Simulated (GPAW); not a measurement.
**Magnetic state of 1 ML Cr on Cu(001), 1 substrate layers from several starts**

A self-consistent run ends on one state, which hangs on the start. Several orders of 1 ML Cr on Cu(001), 1 substrate layers are started in GPAW and their energies compared.

Program: GPAW 26.7.0. Level of theory: LDA; plane waves with GPAW's PAW setups, scalar-relativistic. Results are calculated unless marked as measured.

## 1. The starting structure

The cell holds 2 atoms: 1 Cu and 1 Cr. Cell: a = 2.556 Å, b = 2.556 Å, c = 15.810 Å, α = 90.0°, β = 90.0°, γ = 90.0°. pseudomorphic film on the substrate's lattice, hard-sphere layer spacings, unrelaxed, 14 A of vacuum. Vacuum lies along c.

## 2. Order 1, typed as ferro +

The parallel start comes first: it fits the smallest cell, keeps the most symmetry and shows whether parallel moments form.

The input, order1.py:

```python
import json
import numpy as np
from ase import Atoms
from ase.parallel import paropen, parprint
from gpaw import GPAW

atoms = Atoms(['Cu', 'Cr'],
    cell=[[2.556191, 0.0, 0.0],
         [0.0, 2.556191, 0.0],
         [0.0, 0.0, 15.810192]],
    scaled_positions=[[0.0, 0.0, 0.442752],
         [0.5, 0.5, 0.557248]],
    pbc=True,
    magmoms=[0.0, 2.5])
atoms.calc = GPAW(mode={'name': 'pw', 'ecut': 550},
    xc='LDA',
    kpts={'size': (10, 10, 1), 'gamma': True},
    occupations={'name': 'fermi-dirac', 'width': 0.1},
    convergence={'density': 1e-05, 'energy': 1e-05},
    maxiter=200,
    symmetry={'tolerance': 1e-4},
    txt='order1.txt')
e = atoms.get_potential_energy(force_consistent=True)
res = {'free_energy': e, 'energy_sigma0': atoms.get_potential_energy(), 'fermi_energy': atoms.calc.get_fermi_level()}
res['moments'] = atoms.get_magnetic_moments().tolist()
res['total'] = atoms.get_magnetic_moment()
parprint('site moments (muB):', np.round(res['moments'], 3))
parprint(f"total moment: {res['total']:.3f} muB")
parprint(f'free energy: {e:.6f} eV')
atoms.calc.write('order1.gpw')
with paropen('results.json', 'w') as f:
    json.dump(res, f)
```

Started as:

```console
> OMP_NUM_THREADS=1 mpirun -n 4 gpaw python order1.py > order1.log
```

Log:

```text
site moments (muB): [-0. -0.]
total moment: -0.000 muB
free energy: -12.230087 eV

--- order1.txt ---
Input parameters:
  mode=PW(ecut=550),
  convergence={'density': 1e-05, 'energy': 1e-05},
  kpts=MonkhorstPack(size=(10, 10, 1), gamma=True),
  maxiter=200,
  occupations=Occupations(name='fermi-dirac', width=0.1),
  symmetry=Symmetry(tolerance=0.0001),
  xc=XC(name='LDA')

Diagonalizing LCAO Hamiltonian
Converting LCAO to pw mode
   .-----.
  /|     |
 * |     |
 | |     |
 | |     |
 | |     |
 | |     |
 | |     |
 | |     |
 | | Cr  |
 | |     |
 | |     |
 | |     |
 Cu|     |
 | |     |
 | |     |
 | |     |
 | |     |
 | |     |
 | .-----.
 |/     /
 *-----*

Atoms  # Å, Bohr magnetons
|   | symbol |        x |        y |        z |    initial magnetic moments |
|---|--------|----------|----------|----------|-----------------------------|
| 0 |     Cu | 0.000000 | 0.000000 | 6.999994 | ( 0.0000,  0.0000,  0.0000) |
| 1 |     Cr | 1.278096 | 1.278096 | 8.810198 | ( 0.0000,  0.0000,  2.5000) |

Unit cell  # Å
| periodic |        x |        y |         z |   lengths |    angles |
|----------|----------|----------|-----------|-----------|-----------|
|      yes | 2.556191 | 0.000000 |  0.000000 |  2.556191 | 90.000000 |
|      yes | 0.000000 | 2.556191 |  0.000000 |  2.556191 | 90.000000 |
|      yes | 0.000000 | 0.000000 | 15.810192 | 15.810192 | 90.000000 |

Number of symmetries: 8

BZ-sampling:
  Number of BZ points: 100
  Number of IBZ points: 21

  Monkhorst-Pack size: [10, 10, 1]
  Monkhorst-Pack shift: [0.05, 0.05, 0.0]

K-points  # in reciprocal-cell coordinates
|     |                                coordinates |     weight |
|-----|--------------------------------------------|------------|
|   0 | (  0.00000000,   0.00000000,   0.00000000) | 0.01000000 |
|   1 | (  0.10000000,   0.00000000,   0.00000000) | 0.04000000 |
|   2 | (  0.10000000,   0.10000000,   0.00000000) | 0.04000000 |
|   3 | (  0.20000000,   0.00000000,   0.00000000) | 0.04000000 |
|   4 | (  0.20000000,   0.10000000,   0.00000000) | 0.08000000 |
|   5 | (  0.20000000,   0.20000000,   0.00000000) | 0.04000000 |
|   6 | (  0.30000000,   0.00000000,   0.00000000) | 0.04000000 |
|   7 | (  0.30000000,   0.10000000,   0.00000000) | 0.08000000 |
|   8 | (  0.30000000,   0.20000000,   0.00000000) | 0.08000000 |
|   9 | (  0.30000000,   0.30000000,   0.00000000) | 0.04000000 |
| ... |                                            |            |
|  20 | (  0.50000000,   0.50000000,   0.00000000) | 0.01000000 |

Plane wave coefficients: 3050
Cutoff: 550.0 eV

Spin-components: 2 (collinear spins)
Bands:           16
Projectors:      12
Spin-degeneracy: 1
Datatype:        complex128

Parallelization:
  kpt:    4
  domain: 1
  band:   1

Density:
  Valence electrons: 17.0
  Components: 2
  Grid points: [14 14 90]
  Charge: 0.0  # |e|

Potential:
  Grid points: [14 14 90]

species:
  Cu:
    name:    Copper
    Z:       29.0
    valence: 11
    core:    18
    charge:  0.0  # [|e|]
    compensation charges:
      type: gauss
      rc: 0.33  # [Å]
      lmax: 2
    cutoffs:
      filter: 2.06  # [Å]
      core: 2.43  # [Å]
    projectors
    | kind |    occ | energy [eV] | rcut [Å] |
    |------|--------|-------------|----------|
    |   4s |  1.000 |      -4.857 |    1.164 |
    |   4p |  0.000 |      -0.783 |    1.164 |
    |   3d | 10.000 |      -5.324 |    1.058 |
    |    s |        |      22.354 |    1.164 |
    |    p |        |      26.429 |    1.164 |
    |    d |        |      21.887 |    1.058 |

    Using partial waves for Cu as LCAO basis

  Cr:
    name:    Chromium
    Z:       24.0
    valence: 6
    core:    18
    charge:  0.0  # [|e|]
    compensation charges:
      type: gauss
      rc: 0.35  # [Å]
      lmax: 2
    cutoffs:
      filter: 2.14  # [Å]
      core: 3.04  # [Å]
    projectors
    | kind |    occ | energy [eV] | rcut [Å] |
    |------|--------|-------------|----------|
    |   4s |  1.000 |      -4.191 |    1.164 |
    |   4p |  0.000 |      -1.079 |    1.217 |
    |   3d |  5.000 |      -3.128 |    1.111 |
    |    s |        |      23.021 |    1.164 |
    |    p |        |      26.132 |    1.217 |
    |    d |        |      24.083 |    1.111 |

    Using partial waves for Cr as LCAO basis

Reference energy: -73477.780409  # eV

eigensolver:
  PPCG
  Converge bands: occupied
  niter=2

density mixing:
  MSR1-Mixer
  Pratt-step length: 0.05
  Maximum mixing coefficient: 0.75
  Old densities: 10
  SVD Regularization: 0.005
  Good broyden scale: 1.0
  Trust region scale: 1.0
  Backstep threshold: 4.0
  History deletion threshold: 6.0
  Fourier metric: weight=20.0, sigma=0.015

occupation numbers:
  Fermi-Dirac:
    width: 0.1000  # eV

poisson solver:
  ecut: 4400.0  # eV

xc functional:
  name: None

convergence criteria:
- Maximum integral of absolute [dens]ity change: 1e-05 electrons / valence electron
- Maximum [total energy] change in last 3 cyles: 1e-05 eV / valence electron
- Maximum integral of absolute [eigenst]ate change: 4e-08 eV^2 / valence electron
maximum number of iterations: 200

SCF iterations
|iter     |      energy | eigst |  dens |  magmom |
|---------|-------------|-------|-------|---------|
|iter:   1|       0s |  -23.982843 | +0.53 |       |  +2.4916|
|iter:   2|       1s |  -19.102062 | +0.29 | -0.15 |  +2.4083|
|iter:   3|       1s |  -14.290558 | -0.55 | -0.47 |  +2.3750|
|iter:   4|       2s |  -12.347368 | -0.69 | -0.67 |  +2.3034|
|iter:   5|       3s |  -12.343996 | -1.07 | -1.03 |  +2.2312|
|iter:   6|       3s |  -12.085547 | -1.26 | -0.97 |  +2.1436|
|iter:   7|       4s |  -12.045731 | -1.93 | -1.22 |  +2.0775|
|iter:   8|       4s |  -12.054570 | -2.43 | -1.35 |  +1.9468|
|iter:   9|       5s |  -12.063872 | -2.50 | -1.47 |  +1.7816|
|iter:  10|       5s |  -12.074909 | -2.78 | -1.66 |  +1.5978|
|iter:  11|       6s |  -12.082455 | -3.40 | -1.82 |  +1.4639|
|iter:  12|       6s |  -12.122384 | -1.89 | -1.87 |  -0.1545|
|iter:  13|       7s |  -12.178306 | -1.99 | -1.35 |  +0.1508|
|iter:  14|       7s |  -12.174917 | -2.64 | -1.73 |  +0.4576|
|iter:  15|       8s |  -12.189628 | -2.40 | -1.97 |  +0.0684|
|iter:  16|       8s |  -12.182930 | -2.56 | -1.97 |  -0.2910|
|iter:  17|       9s |  -12.184076 | -3.53 | -1.92 |  -0.1849|
|iter:  18|       9s |  -12.182760 | -3.83 | -2.19 |  -0.2538|
|iter:  19|      10s |  -12.185785 | -3.27 | -2.16 |  -0.1282|
|iter:  20|      11s |  -12.186505 | -3.13 | -2.25 |  +0.0050|
|iter:  21|      11s |  -12.185304 | -3.74 | -2.27 |  +0.0363|
|iter:  22|      12s |  -12.185292 | -4.61 | -2.93 |  +0.0024|
|iter:  23|      12s |  -12.185289c| -5.91 | -3.63 |  +0.0023|
|iter:  24|      13s |  -12.185295c| -6.13 | -3.83 |  +0.0012|
|iter:  25|      13s |  -12.185294c| -6.50 | -4.17 |  +0.0006|
|iter:  26|      14s |  -12.185295c| -6.64 | -4.59 |  +0.0002|
|iter:  27|      14s |  -12.185295c| -6.96 | -5.05c|  -0.0000|
|iter:  28|      15s |  -12.185295c| -7.14 | -5.42c|  +0.0000|
|iter:  29|      15s |  -12.185295c| -7.45c| -5.55c|  -0.0000|

Converged in 29 steps
Energy contributions relative to reference atoms: (reference = -73477.780409)

Energy contributions:
  Kinetic:         -34.359831
  Coulomb:          24.861394
  Zero:              0.062550
  External:          0.000000
  Xc:               -2.704616
  Entropy:          -0.089585
  Spinorbit:         0.000000
  ----------------------------
  Free energy:     -12.230087
  Extrapolated:    -12.185295

dipole moment: (-5.602522, -5.602522, -0.038205)  # |e|*Ang

Total magnetic moment: (0.000000, 0.000000, -0.000021)

Local magnetic moments
|        x |        y |         z |
|----------|----------|-----------|
| 0.000000 | 0.000000 | -0.000000 |  # Cu   0
| 0.000000 | 0.000000 | -0.000014 |  # Cr   1

Fermi level: -1.646
Eigenvalues  # (at kpt = [0.000, 0.000, 0.000])
| band index |      eig [eV] | occ [0-1] |      eig [eV] | occ [0-1] |
|------------|---------------|-----------|---------------|-----------|
|          0 |        -8.453 |     1.000 |        -8.453 |     1.000 |
|          1 |        -5.829 |     1.000 |        -5.829 |     1.000 |
|          2 |        -5.359 |     1.000 |        -5.359 |     1.000 |
|          3 |        -3.858 |     1.000 |        -3.858 |     1.000 |
|          4 |        -3.858 |     1.000 |        -3.858 |     1.000 |
|          5 |        -3.549 |     1.000 |        -3.549 |     1.000 |
|          6 |        -3.447 |     1.000 |        -3.447 |     1.000 |
|          7 |        -3.387 |     1.000 |        -3.387 |     1.000 |
|          8 |        -2.030 |     0.979 |        -2.030 |     0.979 |
|          9 |        -0.521 |     0.000 |        -0.521 |     0.000 |
|         10 |        -0.521 |     0.000 |        -0.521 |     0.000 |
|         11 |        -0.433 |     0.000 |        -0.433 |     0.000 |
|         12 |         0.170 |     0.000 |         0.170 |     0.000 |
|         13 |         3.167 |     0.000 |         3.167 |     0.000 |
|         14 |         3.256 |     0.000 |         3.256 |     0.000 |
|         15 |         5.085 |     0.000 |         5.085 |     0.000 |

No gap
No difference between direct/indirect transitions
```

The job ended after 17 s (4 MPI ranks of Arm Neoverse V2, shared host; peak memory 0.77 GiB).

This step gave:

- final state: non-magnetic

After 29 cycles the seed has died away: no moment is left.

## 3. Order 2, typed as antiferro q=(0,1/2,0) +-

Another pattern of signs weighs the neighbour shells otherwise.

The cell is doubled to 4 atoms to hold this order. Its mesh is chosen so that both cells sample the same points.

The input, order2.py:

```python
import json
import numpy as np
from ase import Atoms
from ase.parallel import paropen, parprint
from gpaw import GPAW

atoms = Atoms(['Cu', 'Cu', 'Cr', 'Cr'],
    cell=[[2.556191, 0.0, 0.0],
         [0.0, 5.112382, 0.0],
         [0.0, 0.0, 15.810192]],
    scaled_positions=[[0.0, 0.0, 0.442752],
         [0.0, 0.5, 0.442752],
         [0.5, 0.25, 0.557248],
         [0.5, 0.75, 0.557248]],
    pbc=True,
    magmoms=[0.0, 0.0, 2.5, -2.5])
atoms.calc = GPAW(mode={'name': 'pw', 'ecut': 550},
    xc='LDA',
    kpts={'size': (10, 5, 1), 'gamma': True},
    occupations={'name': 'fermi-dirac', 'width': 0.1},
    convergence={'density': 1e-05, 'energy': 1e-05},
    maxiter=200,
    symmetry={'tolerance': 1e-4},
    txt='order2.txt')
e = atoms.get_potential_energy(force_consistent=True)
res = {'free_energy': e, 'energy_sigma0': atoms.get_potential_energy(), 'fermi_energy': atoms.calc.get_fermi_level()}
res['moments'] = atoms.get_magnetic_moments().tolist()
res['total'] = atoms.get_magnetic_moment()
parprint('site moments (muB):', np.round(res['moments'], 3))
parprint(f"total moment: {res['total']:.3f} muB")
parprint(f'free energy: {e:.6f} eV')
atoms.calc.write('order2.gpw')
with paropen('results.json', 'w') as f:
    json.dump(res, f)
```

Started as:

```console
> OMP_NUM_THREADS=1 mpirun -n 4 gpaw python order2.py > order2.log
```

Log:

```text
site moments (muB): [-0.    -0.     2.277 -2.277]
total moment: -0.000 muB
free energy: -24.776870 eV

--- order2.txt ---
Input parameters:
  mode=PW(ecut=550),
  convergence={'density': 1e-05, 'energy': 1e-05},
  kpts=MonkhorstPack(size=(10, 5, 1), gamma=True),
  maxiter=200,
  occupations=Occupations(name='fermi-dirac', width=0.1),
  symmetry=Symmetry(tolerance=0.0001),
  xc=XC(name='LDA')

Diagonalizing LCAO Hamiltonian
Converting LCAO to pw mode
    .-----.
   /|     |
  / |     |
 *  |     |
 |  |     |
 |  |     |
 |  |     |
 |  |     |
 |  |     |
 |  | Cr  |
 |  |     |
 |  |Cr   |
 |Cu|     |
 |  |     |
 Cu |     |
 |  |     |
 |  |     |
 |  |     |
 |  |     |
 |  .-----.
 | /     /
 |/     /
 *-----*

Atoms  # Å, Bohr magnetons
|   | symbol |        x |        y |        z |    initial magnetic moments |
|---|--------|----------|----------|----------|-----------------------------|
| 0 |     Cu | 0.000000 | 0.000000 | 6.999994 | ( 0.0000,  0.0000,  0.0000) |
| 1 |     Cu | 0.000000 | 2.556191 | 6.999994 | ( 0.0000,  0.0000,  0.0000) |
| 2 |     Cr | 1.278096 | 1.278096 | 8.810198 | ( 0.0000,  0.0000,  2.5000) |
| 3 |     Cr | 1.278096 | 3.834287 | 8.810198 | ( 0.0000,  0.0000, -2.5000) |

Unit cell  # Å
| periodic |        x |        y |         z |   lengths |    angles |
|----------|----------|----------|-----------|-----------|-----------|
|      yes | 2.556191 | 0.000000 |  0.000000 |  2.556191 | 90.000000 |
|      yes | 0.000000 | 5.112382 |  0.000000 |  5.112382 | 90.000000 |
|      yes | 0.000000 | 0.000000 | 15.810192 | 15.810192 | 90.000000 |

Number of symmetries: 2

BZ-sampling:
  Number of BZ points: 50
  Number of IBZ points: 18

  Monkhorst-Pack size: [10, 5, 1]
  Monkhorst-Pack shift: [0.05, 0.0, 0.0]

Plane wave coefficients: 6096
Cutoff: 550.0 eV

Spin-components: 2 (collinear spins)
Bands:           25
Projectors:      24
Spin-degeneracy: 1
Datatype:        complex128

Parallelization:
  kpt:    4
  domain: 1
  band:   1

Density:
  Valence electrons: 34.0
  Components: 2
  Grid points: [14 28 90]
  Charge: 0.0  # |e|

Potential:
  Grid points: [14 28 90]

[... setups left out ...]
Reference energy: -146955.560818  # eV

eigensolver:
  PPCG
  Converge bands: occupied
  niter=2

density mixing:
  MSR1-Mixer
  Pratt-step length: 0.05
  Maximum mixing coefficient: 0.75
  Old densities: 10
  SVD Regularization: 0.005
  Good broyden scale: 1.0
  Trust region scale: 1.0
  Backstep threshold: 4.0
  History deletion threshold: 6.0
  Fourier metric: weight=20.0, sigma=0.015

occupation numbers:
  Fermi-Dirac:
    width: 0.1000  # eV

poisson solver:
  ecut: 4400.0  # eV

xc functional:
  name: None

convergence criteria:
- Maximum integral of absolute [dens]ity change: 1e-05 electrons / valence electron
- Maximum [total energy] change in last 3 cyles: 1e-05 eV / valence electron
- Maximum integral of absolute [eigenst]ate change: 4e-08 eV^2 / valence electron
maximum number of iterations: 200

SCF iterations
|iter     |      energy | eigst |  dens |  magmom |
|---------|-------------|-------|-------|---------|
|iter:   1|       0s |  -48.252951 | +0.58 |       |  +0.0000|
|iter:   2|       2s |  -38.438482 | +0.85 | -0.16 |  +0.0000|
|iter:   3|       3s |  -29.157549 | -0.12 | -0.51 |  +0.0000|
|iter:   4|       5s |  -25.232288 | -0.15 | -0.75 |  +0.0000|
|iter:   5|       7s |  -25.240873 | -0.86 | -1.11 |  +0.0000|
|iter:   6|       8s |  -24.732636 | -0.91 | -1.02 |  -0.0000|
|iter:   7|      10s |  -24.655407 | -1.51 | -1.31 |  -0.0000|
|iter:   8|      11s |  -24.650097 | -2.31 | -1.49 |  -0.0000|
|iter:   9|      13s |  -24.660903 | -2.40 | -1.67 |  -0.0000|
|iter:  10|      15s |  -24.686353 | -2.41 | -1.85 |  +0.0000|
[... 14 iterations left out ...]
|iter:  25|      39s |  -24.703633c| -5.89 | -4.80 |  -0.0000|
|iter:  26|      40s |  -24.703633c| -6.10 | -5.19c|  -0.0000|
|iter:  27|      42s |  -24.703633c| -6.22 | -5.24c|  -0.0000|
|iter:  28|      43s |  -24.703634c| -6.43 | -5.31c|  -0.0000|
|iter:  29|      45s |  -24.703634c| -6.59 | -5.54c|  -0.0000|
|iter:  30|      46s |  -24.703634c| -6.73 | -5.58c|  -0.0000|
|iter:  31|      48s |  -24.703635c| -6.98 | -5.57c|  -0.0000|
|iter:  32|      50s |  -24.703635c| -7.19 | -5.47c|  -0.0000|
|iter:  33|      51s |  -24.703635c| -7.37 | -5.72c|  -0.0000|
|iter:  34|      52s |  -24.703635c| -7.50c| -5.96c|  -0.0000|

Converged in 34 steps
Energy contributions relative to reference atoms: (reference = -146955.560818)

Energy contributions:
  Kinetic:         -46.738214
  Coulomb:          32.027734
  Zero:              0.103220
  External:          0.000000
  Xc:              -10.023140
  Entropy:          -0.146471
  Spinorbit:         0.000000
  ----------------------------
  Free energy:     -24.776870
  Extrapolated:    -24.703635

dipole moment: (-11.201471, -11.201445, -0.032984)  # |e|*Ang

Total magnetic moment: (0.000000, 0.000000, -0.000004)

Local magnetic moments
|        x |        y |         z |
|----------|----------|-----------|
| 0.000000 | 0.000000 | -0.000000 |  # Cu   0
| 0.000000 | 0.000000 | -0.000001 |  # Cu   1
| 0.000000 | 0.000000 |  2.277418 |  # Cr   2
| 0.000000 | 0.000000 | -2.277418 |  # Cr   3

Fermi level: -1.503
Eigenvalues  # (at kpt = [0.000, 0.000, 0.000])
| band index |      eig [eV] | occ [0-1] |      eig [eV] | occ [0-1] |
|------------|---------------|-----------|---------------|-----------|
|          0 |        -8.472 |     1.000 |        -8.472 |     1.000 |
|        ... |               |           |               |           |
|          9 |        -3.779 |     1.000 |        -3.779 |     1.000 |
|         10 |        -3.702 |     1.000 |        -3.702 |     1.000 |
|         11 |        -3.497 |     1.000 |        -3.497 |     1.000 |
|         12 |        -3.348 |     1.000 |        -3.348 |     1.000 |
|         13 |        -2.855 |     1.000 |        -2.855 |     1.000 |
|         14 |        -2.800 |     1.000 |        -2.800 |     1.000 |
|         15 |        -2.583 |     1.000 |        -2.583 |     1.000 |
|         16 |        -1.510 |     0.517 |        -1.510 |     0.517 |
|         17 |        -1.332 |     0.154 |        -1.332 |     0.154 |
|         18 |        -1.148 |     0.028 |        -1.148 |     0.028 |
|         19 |        -0.983 |     0.005 |        -0.983 |     0.005 |
|         20 |        -0.362 |     0.000 |        -0.362 |     0.000 |
|         21 |         0.096 |     0.000 |         0.096 |     0.000 |
|         22 |         0.876 |     0.000 |         0.876 |     0.000 |
|         23 |         0.983 |     0.000 |         0.983 |     0.000 |
|         24 |         0.984 |     0.000 |         0.984 |     0.000 |

No gap
No difference between direct/indirect transitions
```

Run time: 56 s. Hardware: 4 MPI ranks; peak memory 1 GiB.

Spin moment in the augmentation sphere by atom:

```
atom  spin moment in the augmentation sphere (μB)
 Cu1                                         0.00
 Cu2                                         0.00
 Cr3                                         2.28
 Cr4                                        -2.28
```

Read from the output:

```
magnetization : 0 μB
final state   : antiferromagnetic
```

It lies 158 meV a seeded atom under the first start, and its largest moment is 2.28 μB against 1.4e-5 μB.

(Continued in part 2 of 2.)

[Logs and program files are shortened in this print: banners, set-up blocks, solver, clock and traceback lines can be left out without a mark of their own.]

[Logs are printed without paths, hosts, clocks, repeated set-up lines and the standing remarks that a program may print on its own settings, such as how far it seeks lower states.]

[Hosts, paths, dates, database ids (printed as entryN), source tags and the programs' standing remarks are cut or masked in the printed files.]

[Where a cell is said to come from a database of computed structures, the database is the Materials Project.]
